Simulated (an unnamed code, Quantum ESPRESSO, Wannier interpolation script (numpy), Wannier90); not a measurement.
## free-standing triangular Co monolayer, spacing 3.0 A: anomalous Hall and Nernst conductivities from Wannier functions

How large a transverse current does the Berry curvature of free-standing triangular Co monolayer, spacing 3.0 A drive, and how does it follow the filling?

Method: PBE, plane waves, spinors with spin–orbit coupling; Wannier interpolation on the unnamed code's states.

### 1. Set-up

The cell holds 1 atom: 1 Co. Its edges and angles: a = 3.000 Å, b = 3.000 Å, c = 14.000 Å, α = 90.0°, β = 90.0°, γ = 120.0°. model lattice. Vacuum lies along c.

 

### 2. SCF on spinors

Without spin–orbit coupling the anomalous Hall conductivity of a collinear magnet vanishes, so the run uses two-component states. It also sets the energy scale for the windows of the Wannier step. With the coupling on, the direction of the moments lowers the symmetry and decides which components may be finite. A path through the zone is solved too, as a test for the model.

Starting order: parallel moments, majority spin along (0.00, 0.00, 1.00).

input.yaml

```yaml
crystal:
  lattice:
    - [3.0, 0.0, 0.0]
    - [-1.5, 2.598076, 0.0]
    - [0.0, 0.0, 14.0]
  atoms:
    - { symbol: Co, position: [0.0, 0.0, 0.5], spin: 2.0, spin_axis: [0.0, 0.0, 1.0] }
kpoints:
  mp_grid: { grid: [8, 8, 1] }
  band_path:
    path:
      - [0.0, 0.0, 0.0]
      - [0.5000000153, -2.03e-08, 0.0]
      - [0.3333333435, 0.3333333028, 0.0]
      - [0.0, 0.0, 0.0]
    npoints: 15
scf:
  occupations: { method: fermi_dirac, width: 0.05 }
  n_extra_bands: 11
  max_iter: 120
hamiltonian:
  xc: pbe
  pseudopotentials: { kind: nc_fr }
magnetization:
  noncollinear: true
  spin_orbit: true
basis:
  ecutwfc: 1040.0
output:
  write_bands: true
  eigenvalues: true
checkpoint:
  write: ck
```

Started as:

```
$ dft run input.yaml --threads 2 --pin off --max-ram 6144MiB --backend cpu --events-out ev --progress --plain --runs-dir out
```

Numbers of over 12 decimals in the logs are rounded to 6 here.

The log of the run:

```text
Warning: basis.ecutwfc = 1040 eV is below the records' recommended 1306.14654 eV, and the density's cutoff is lower with it unless basis.ecutrho_ratio is high enough to keep the records' density cutoff: compare with a run at a higher cutoff
scf.n_extra_bands = 11 over 17 filled bands (N_el = 17.0): the run solves 28 bands
Engine: dft, aarch64-unknown-linux-gnu
Pseudopotentials: kind: nc_fr
Pseudopotential: Co, nc_fr, valence charge 17, recommended cutoff 1306.14654 eV (normal), Co.nc_fr.paw (PseudoDojo's, or run here from an input of PseudoDojo's: the run reads no file of this project's for it)
Functional definition: PBE
  parameter kappa = 0.804
  parameter beta = 0.066725
  exchange = pbe_x(kappa = kappa, mu = beta*pi^2/3)
  correlation = pbe_c(beta = beta)
Crystal: 1 atoms, lattice volume = 109.119 Å³
Basis set: ecut = 1040 eV, 8275 PW (Γ)
Bands: 28, of which v1, the nominal top of the filled ones, is band 17 counted from 1 (16 counted from 0)
Symmetry: 12 space group operations + 12 with time reversal
Magnetic group: BNS 191.240 (UNI 1470), of the structure as read, at distance tolerance 4.8e-5 Å
k-points: 10 of 64 (time reversal used)
Projection manifold: j_resolved (fully-relativistic pseudo-atomic orbitals)
Non-local potential: Co, projectors of the file, l = 0: 2, l = 1: 4, l = 2: 4
Initial density: superposition of atomic densities (neutral atoms: chi_scale 0, normalization atom)
Starting moments: Σ|m| = 2 μB on 1 of 1 site
Initial wavefunctions: pseudopotential atomic-orbital guess
Functional: x = pbe(κ = 0.804, μ = 0.219515), c = pbe(β = 0.066725)
SCF iter   1: F=—  HF=-4161.426730 eV  |F-HF|=—  |Δ(HF+E_count)|=         —  Δρ=6.76e-2  dr2=4.20e0  dr2_m=6.10e-1  ethr=3.10e-3  |M|=1.75e0 ∫|m|=1.77e0 μB  |m|>n=1.3e-1 m-floor=1.3e-1 τ_xc=0.0e0 mc-row=1.3e-1  β_m=0.30  ⟨swp⟩=8.9  Hψ=1813  notcnv=0  defer=14
preconditioner: auto → none  [metal: Δε(μ)=0.011 eV  Ē_g=7.616 eV  σ=0.050 eV  W_gap=0.06  n_scr=8 (ndim 8)  ℏωp=10.7 eV  f_vac=0.693  D(μ)=8.76/eV (n_scr^D=94)  sad-step TF]
SCF iter   2: F=—  HF=-4160.894225 eV  |F-HF|=—  |Δ(HF+E_count)|=   5.33e-1  Δρ=3.87e-2  dr2=2.58e-1  dr2_m=3.74e-1  ethr=3.10e-3  |M|=2.15e0 ∫|m|=2.16e0 μB  |m|>n=5.7e-3 m-floor=6.5e-3 τ_xc=8.6e-4 mc-row=6.5e-3 uncertified=442  β_m=1.00  ⟨swp⟩=3.7  Hψ=705  notcnv=0  defer=38
SCF iter   3: F=—  HF=-4160.922627 eV  |F-HF|=—  |Δ(HF+E_count)|=   2.84e-2  Δρ=1.44e-2  dr2=1.21e-1  dr2_m=2.12e-2  ethr=1.52e-3  |M|=2.15e0 ∫|m|=2.25e0 μB  |m|>n=4.2e-3 m-floor=4.6e-3 τ_xc=1.9e-3 mc-row=4.6e-3 uncertified=32118  β_m=1.00  ⟨swp⟩=2.9  Hψ=490  notcnv=0  defer=41
SCF iter   4: F=—  HF=-4160.908098 eV  |F-HF|=—  |Δ(HF+E_count)|=   1.45e-2  Δρ=1.21e-2  dr2=5.22e-2  dr2_m=3.15e-2  ethr=7.10e-4  |M|=2.15e0 ∫|m|=2.24e0 μB  |m|>n=1.8e-3 m-floor=2.2e-3 τ_xc=3.2e-3 mc-row=2.2e-3 uncertified=41930  β_m=0.30  ⟨swp⟩=3.3  Hψ=578  notcnv=0  defer=40
Mixer restart at iter 4: flushing history
spin-set hold released at iteration 4 (site moments contracting): the magnetisation degrees of freedom join the quasi-Newton model from the next iteration; the mixer history was flushed
SCF iter   5: F=—  HF=-4160.900560 eV  |F-HF|=—  |Δ(HF+E_count)|=   7.54e-3  Δρ=6.01e-3  dr2=1.09e-2  dr2_m=9.16e-3  ethr=3.07e-4  |M|=2.15e0 ∫|m|=2.28e0 μB  |m|>n=1.2e-1 m-floor=1.2e-1 τ_xc=4.4e-3 mc-row=1.2e-1 uncertified=22736  β_m=0.34  ⟨swp⟩=2.4  Hψ=441  notcnv=0  defer=38
SCF iter   6: F=—  HF=-4160.901008 eV  |F-HF|=—  |Δ(HF+E_count)|=   4.47e-4  Δρ=5.88e-3  dr2=6.30e-3  dr2_m=8.17e-3  ethr=6.43e-5  |M|=2.15e0 ∫|m|=2.26e0 μB  |m|>n=8.3e-2 m-floor=8.5e-2 τ_xc=5.5e-3 mc-row=8.5e-2 uncertified=24452  β_m=0.42  ⟨swp⟩=2.0  Hψ=330  notcnv=0  defer=38
SCF iter   7: F=—  HF=-4160.903267 eV  |F-HF|=—  |Δ(HF+E_count)|=   2.26e-3  Δρ=5.84e-3  dr2=2.93e-3  dr2_m=8.65e-3  ethr=3.71e-5  |M|=2.15e0 ∫|m|=2.27e0 μB  |m|>n=1.6e-2 m-floor=1.7e-2 τ_xc=7.9e-3 mc-row=1.7e-2 uncertified=24818  β_m=0.71  ⟨swp⟩=2.4  Hψ=388  notcnv=0  defer=38
SCF iter   8: F=—  HF=-4160.901955 eV  |F-HF|=—  |Δ(HF+E_count)|=   1.31e-3  Δρ=5.49e-3  dr2=2.48e-3  dr2_m=7.65e-3  ethr=1.73e-5  |M|=2.15e0 ∫|m|=2.27e0 μB  |m|>n=4.6e-3 m-floor=5.0e-3 τ_xc=7.0e-3 mc-row=5.0e-3 uncertified=22662  β_m=0.26  ⟨swp⟩=1.4  Hψ=260  notcnv=0  defer=38
SCF iter   9: F=-4160.908254 eV  HF=-4160.905001 eV  |F-HF|=3.25e-3  |Δ(HF+E_count)|=   3.05e-3  Δρ=6.49e-3  dr2=3.44e-3  dr2_m=1.07e-2  ethr=1.46e-5  |M|=2.15e0 ∫|m|=2.27e0 μB  |m|>n=0.0e0 m-floor=0.0e0 τ_xc=1.4e-2 mc-row=0.0e0 uncertified=810  β_m=0.43  ⟨swp⟩=1.4  Hψ=246  notcnv=0  defer=38
[...]
SCF iter  15: F=-4160.942276 eV  HF=-4160.936175 eV  |F-HF|=6.10e-3  |Δ(HF+E_count)|=   9.43e-3  Δρ=9.69e-3  dr2=1.21e-2  dr2_m=2.30e-2  ethr=1.46e-5  |M|=2.15e0 ∫|m|=2.25e0 μB  |m|>n=0.0e0 m-floor=0.0e0 τ_xc=3.2e-2 mc-row=0.0e0 uncertified=748  β_m=0.32  ⟨swp⟩=2.3  Hψ=441  notcnv=0  defer=38
SCF iter  16: F=-4160.952191 eV  HF=-4160.948883 eV  |F-HF|=3.31e-3  |Δ(HF+E_count)|=   1.27e-2  Δρ=6.77e-3  dr2=5.18e-3  dr2_m=1.15e-2  ethr=1.46e-5  |M|=2.15e0 ∫|m|=2.25e0 μB  |m|>n=0.0e0 m-floor=0.0e0 τ_xc=3.9e-2 mc-row=0.0e0 uncertified=818  β_m=0.66  ⟨swp⟩=2.0  Hψ=470  notcnv=0  defer=38
SCF iter  17: F=-4160.953030 eV  HF=-4160.951138 eV  |F-HF|=1.89e-3  |Δ(HF+E_count)|=   2.26e-3  Δρ=5.48e-3  dr2=3.79e-3  dr2_m=7.53e-3  ethr=1.46e-5  |M|=2.15e0 ∫|m|=2.25e0 μB  |m|>n=0.0e0 m-floor=0.0e0 τ_xc=4.0e-2 mc-row=0.0e0 uncertified=824  β_m=0.83  ⟨swp⟩=1.0  Hψ=300  notcnv=0  defer=38
SCF iter  18: F=-4160.950995 eV  HF=-4160.947407 eV  |F-HF|=3.59e-3  |Δ(HF+E_count)|=   3.73e-3  Δρ=7.35e-3  dr2=6.58e-3  dr2_m=1.36e-2  ethr=1.46e-5  |M|=2.15e0 ∫|m|=2.25e0 μB  |m|>n=0.0e0 m-floor=0.0e0 τ_xc=3.8e-2 mc-row=0.0e0 uncertified=754  β_m=0.20  ⟨swp⟩=2.3  Hψ=372  notcnv=0  defer=38
SCF iter  19: F=-4160.953888 eV  HF=-4160.952435 eV  |F-HF|=1.45e-3  |Δ(HF+E_count)|=   5.03e-3  Δρ=4.27e-3  dr2=1.60e-3  dr2_m=4.59e-3  ethr=1.46e-5  |M|=2.15e0 ∫|m|=2.25e0 μB  |m|>n=0.0e0 m-floor=0.0e0 τ_xc=3.9e-2 mc-row=0.0e0 uncertified=814  β_m=0.57  ⟨swp⟩=2.1  Hψ=492  notcnv=0  defer=38
SCF iter  20: F=-4160.954383 eV  HF=-4160.954066 eV  |F-HF|=3.17e-4  |Δ(HF+E_count)|=   1.63e-3  Δρ=2.46e-3  dr2=7.45e-4  dr2_m=1.42e-3  ethr=9.43e-6  |M|=2.15e0 ∫|m|=2.24e0 μB  |m|>n=0.0e0 m-floor=0.0e0 τ_xc=4.3e-2 mc-row=0.0e0 uncertified=866  β_m=0.79  ⟨swp⟩=2.0  Hψ=470  notcnv=0  defer=38
SCF iter  21: F=-4160.954638 eV  HF=-4160.954618 eV  |F-HF|=1.98e-5  |Δ(HF+E_count)|=   5.52e-4  Δρ=5.90e-4  dr2=4.39e-5  dr2_m=8.44e-5  ethr=4.38e-6  |M|=2.15e0 ∫|m|=2.24e0 μB  |m|>n=0.0e0 m-floor=0.0e0 τ_xc=4.2e-2 mc-row=0.0e0 uncertified=922  β_m=0.89  ⟨swp⟩=2.2  Hψ=410  notcnv=0  defer=38
SCF iter  22: F=-4160.954655 eV  HF=-4160.954654 eV  |F-HF|=4.40e-7  |Δ(HF+E_count)|=   3.60e-5  Δρ=8.98e-5  dr2=1.04e-6  dr2_m=2.17e-6  ethr=2.58e-7  |M|=2.15e0 ∫|m|=2.24e0 μB  |m|>n=0.0e0 m-floor=0.0e0 τ_xc=4.1e-2 mc-row=0.0e0 uncertified=1032  β_m=0.95  ⟨swp⟩=2.2  Hψ=360  notcnv=0  defer=38
SCF iter  23: F=-4160.954655 eV  HF=-4160.954655 eV  |F-HF|=6.29e-9  |Δ(HF+E_count)|=   8.64e-7  Δρ=1.56e-5  dr2=4.67e-8  dr2_m=5.79e-8  ethr=5.88e-10  |M|=2.15e0 ∫|m|=2.24e0 μB  |m|>n=0.0e0 m-floor=0.0e0 τ_xc=4.1e-2 mc-row=0.0e0 uncertified=832  β_m=0.97  ⟨swp⟩=10.8  Hψ=1563  notcnv=0
SCF iter  24: F=-4160.954655 eV  HF=-4160.954655 eV  |F-HF|=3.98e-9  |Δ(HF+E_count)|=   2.06e-8  Δρ=5.11e-6  dr2=7.61e-9  dr2_m=4.12e-9  ethr=2.75e-10  |M|=2.15e0 ∫|m|=2.24e0 μB  |m|>n=0.0e0 m-floor=0.0e0 τ_xc=4.1e-2 mc-row=0.0e0 uncertified=828  ⟨swp⟩=4.2  Hψ=762  notcnv=0
at 4 of the mixer's solves, the last at iteration 18, it left a direction of its history that read negative out of its fit and stepped the other way along it
SCF 1 converged in 24 iterations: F = -4160.954655 eV  dr2 = 7.61e-9
NSCF: frozen V_eff on 46 k-points
SCF converged after 24 iterations
Magnetization: |M| = 2.1483 μB,  M = (-0.0000, +0.0000, +2.1483) μB
Absolute magnetization: 2.2437 μB (∫|m|)
  site 0: m = (-0.0000, +0.0000, +2.1594) μB, |m| = 2.1594 μB  (R = 1.24 Å)
Free energy (F): -4160.954655 eV
Harris-Foulkes:  -4160.954655 eV  (|F-HF|=3.98e-9)
Internal energy: -4160.928505 eV  (E = F + TS)
E sigma→0 (E₀):  -4160.941580 eV
Entropy (-TS):   -0.026150 eV (-26.150 meV/atom)
Fermi energy:    -1.753603 eV
--- Per-component energies (eV) ---
  E_band       = -582.888380
  E_kinetic    = 1851.006549
  E_local      = -10101.171060  (includes V_loc(G=0)·N_el)
  E_nonlocal   = -519.953892
  E_hartree    = 4377.594132
  E_xc         = -759.887271
  E_vxc        = -567.952675  (∫ρ·V_xc dr)
  E_ewald      = 991.483037
  E_smearing   = -0.026150  (= −TS)
  E_closure    = 0.000000  (closes the sum)
  Σ components = -4160.954655   (vs F -4160.954655, Δ=0.00e0)
--- Band table (eV; the first three rows and the last of 10) ---
  k-point 0: bands = [... 13 lower, -3.3071, -3.2229, -1.8716, -1.7352, -1.7088, -1.6306, -1.5613, -0.8511, ... 7 higher]
  k-point 1: bands = [... 13 lower, -3.4412, -3.2728, -1.9675, -1.9147, -1.6876, -1.6623, -1.4791, -0.3811, ... 7 higher]
  k-point 2: bands = [... 13 lower, -3.6286, -3.3245, -2.3297, -2.0582, -1.7461, -1.3673, -1.2810, 0.8349, ... 7 higher]
  k-point 9: bands = [... 13 lower, -2.4324, -2.4029, -2.1405, -1.9306, -0.9743, 1.4178, 1.7745, 1.8773, ... 7 higher]
```

Run time: 65 s. Hardware: 2 threads of Arm Neoverse V1, shared host; peak memory 0.86 GiB.

Read from the output:

```yaml
fermi_energy: -1.754 eV
magnetization: 2.148 μB
```

Spin moment about the atom, smooth weight 0.5 Å wide by atom:

```csv
atom,x (μB),y (μB),z (μB),size
Co1,0.00,0.00,2.03,2.03
```

The run ends ferromagnetic, in the typed pattern.

The cutoff lies under the one recommended for these potentials, to save time; total energies need not be converged at it.

### 3. Overlaps and projections

The dense sums are done on a tight-binding model made from this coarse mesh. The frozen window covers the Fermi energy, where the model has to be best; the outer window reaches high to give the trial orbitals states to project on.

Trial orbitals: Co 4s, Co 4p and Co 3d (18 spinor functions). The windows are counted from the Fermi energy of the run before: outer to 38.0 eV above it, frozen to 3.0 eV.

input.yaml, the sections that differ from step 2:

```yaml
kpoints:
  mp_grid: { grid: [8, 8, 1] }
checkpoint:
  read: ck
  post_process_only: true
output:
  wannier:
    kmesh: [5, 5, 1]
    projections:
      - { species: Co, l: s, shell: 4 }
      - { species: Co, l: p, shell: 4 }
      - { species: Co, l: d, shell: 3 }
    seedname: w
    disentanglement:
      window: [-6.28, 36.25]
      frozen_window: [-6.28, 1.25]
      conv_tol: 1.0e-07
      mix: 1.0
    minimise: true
    conv_tol: 1.0e-05
    max_iter: 1500
    write_tb: true
    ahc: { kmesh: [20, 20, 1], sigma_tolerance_s_per_cm: 50.0 }
# crystal, scf, hamiltonian, magnetization, basis: as in step 2
```

The log of the run:

```text
[...]
Co: the file doesn't list 4p, so it is added from the neutral free atom
[...]
Crystal: 1 atoms, lattice volume = 109.119 Å³
Basis set: ecut = 1040 eV, 8275 PW (Γ)
Bands: 28, of which v1, the nominal top of the filled ones, is band 17 counted from 1 (16 counted from 0)
Symmetry: 12 space group operations + 12 with time reversal
[...]
k-points: 10 of 64 (time reversal used)
Projection manifold: j_resolved (fully-relativistic pseudo-atomic orbitals)
[...]
Stability of the state it starts from, as read at its close in the noncollinear treatment: not read negative (Ritz values of 1 − χ₀K, real part plus size of imaginary part, from 0.70 to 0.76, by its mixing steps under the symmetry group of the SCF that read it)
Starting moments: Σ|m| = 2 μB on 1 of 1 site; this step starts from the density that it was given
[...]
NSCF: frozen V_eff on 10 k-points
SCF 1: post-processed at a frozen density
[...]
the Wannier pass solved 7 of the 25 points of its mesh, and has the states at the others by symmetry: states obtained by the crystal's operations at points that were solved too leave a residual of 2.74e-13 eV (read by the count's bands and the next), within 1.11e-5 eV
[...]
post-processed at a frozen density (a non-self-consistent diagonalisation pass)
Frozen density: held to its close (this run's Kohn–Sham map moves it by 1.014 times the closing residual that it is held to, a close tighter than 2.5e-8 e/Å³ being held as that figure; up to 4 times is held)
Magnetization: |M| = 2.1483 μB,  M = (-0.0000, +0.0000, +2.1483) μB
Absolute magnetization: 2.2437 μB (∫|m|)
  site 0: m = (-0.0000, +0.0000, +2.1594) μB, |m| = 2.1594 μB  (R = 1.24 Å)
Free energy (F): -4160.954655 eV
[...]
Internal energy: -4160.928505 eV  (E = F + TS)
E sigma→0 (E₀):  -4160.941580 eV
Entropy (-TS):   -0.026150 eV (-26.150 meV/atom)
Fermi energy:    -1.753603 eV
[...]
--- Band table (eV; the first three rows and the last of 10) ---
  k-point 0: bands = [... 13 lower, -3.3071, -3.2229, -1.8716, -1.7352, -1.7088, -1.6306, -1.5613, -0.8511, ... 7 higher]
  k-point 1: bands = [... 13 lower, -3.4412, -3.2728, -1.9675, -1.9147, -1.6876, -1.6623, -1.4791, -0.3811, ... 7 higher]
  k-point 2: bands = [... 13 lower, -3.6286, -3.3245, -2.3297, -2.0582, -1.7461, -1.3673, -1.2810, 0.8349, ... 7 higher]
  k-point 9: bands = [... 13 lower, -2.4324, -2.4029, -2.1405, -1.9306, -0.9743, 1.4178, 1.7745, 1.8773, ... 7 higher]
Wannier search: line search 1 of at most 1500: gauge-dependent spread (as the search counts it) 8.5772188 Å², largest recent change 2.3e0 Å² and fall left 3.0e-2 Å² against conv_tol 1.0e-5 Å², 0 stops escaped
WARN: <dir> by an estimate from the overlaps, the levels of the selected subspace lie 0.044 eV from the frozen bands on average, midway between mesh points. Up to 0.02 eV counts as a good interpolation. More projections, another frozen window or a finer output.wannier.kmesh can bring them closer
WARN: <dir> 44 periodic images of 44 elements of H(R) lie 4.88e-4 to 1.95e-3 Å beyond their element's nearest image, near the 9.77e-4 Å window within which an element is shared among its images; whether they share it moves the interpolated H(k) by 1.7e-2 eV (Frobenius norm, root mean square over the Brillouin zone); at the model's own mesh points H(k) does not change
```

The job ended after 4.8 min (2 threads; peak memory 2 GiB; 9.5 min of CPU time).

Read from the output:

* gauge-invariant spread: 14.01 Å²
* total spread: 18.06 Å²
* line searches of the spread: 61
* subspace iterations: 39
* mean miss of frozen states between mesh points: 0.04446 eV

w.ahc.toml

```text
mesh = [20, 20, 1]
sigma_tolerance_s_per_cm = 50.0
# the errors of sigma are of its sum over the zone: they say nothing of the Wannier model that is summed
dis_n_iter = 39
dis_converged = true
minimise_n_iter = 61
minimise_converged = true
minimise_end = "settled"
b_vectors_match_mmn = true
fermi_source = "both-meshes"

[[fermi]]
fermi_ev = -1.7575
sigma_source = "wannier-interpolation"
sigma_s_per_cm = [0.0199, 0.0493, -64.7503]

[fermi.scan]
fermi_ev = -1.7575
bz_sum = "stratified"
sigma_s_per_cm = [0.0199, 0.0493, -64.7503]
sigma_error_s_per_cm = [0.0123, 0.0166, 1.7481]
stratified_sigma_s_per_cm = [0.0199, 0.0493, -64.7503]
stratified_standard_error_s_per_cm = [0.0123, 0.0166, 1.7481]
near_crossing_error_s_per_cm = 39.8384
filled_states_min_max = [8, 10]
cells_refined = 2

[fermi.scan.terms_ang2]
omega_bar = [0.0000, -0.0000, 0.0003]
d_a = [-0.0000, -0.0002, 0.0185]
d_d = [0.0000, 0.0000, 0.2713]
```

[end of part 1 of 3]

[Logs and program files are shortened in this print: banners, set-up blocks, solver, clock and traceback lines can be left out without a mark of their own.]

[Logs are printed without paths, hosts, clocks, repeated set-up lines and the standing remarks that a program may print on its own settings, such as how far it seeks lower states.]

[Hosts, paths, dates, database ids (printed as entryN), source tags and the programs' standing remarks are cut or masked in the printed files.]

[Where a cell is said to come from a database of computed structures, the database is the Materials Project.]

[Lattice constants of own cells that a recipe calls measured were typed without a cited source.]

[This study's Quantum ESPRESSO runs used version 7.5.]
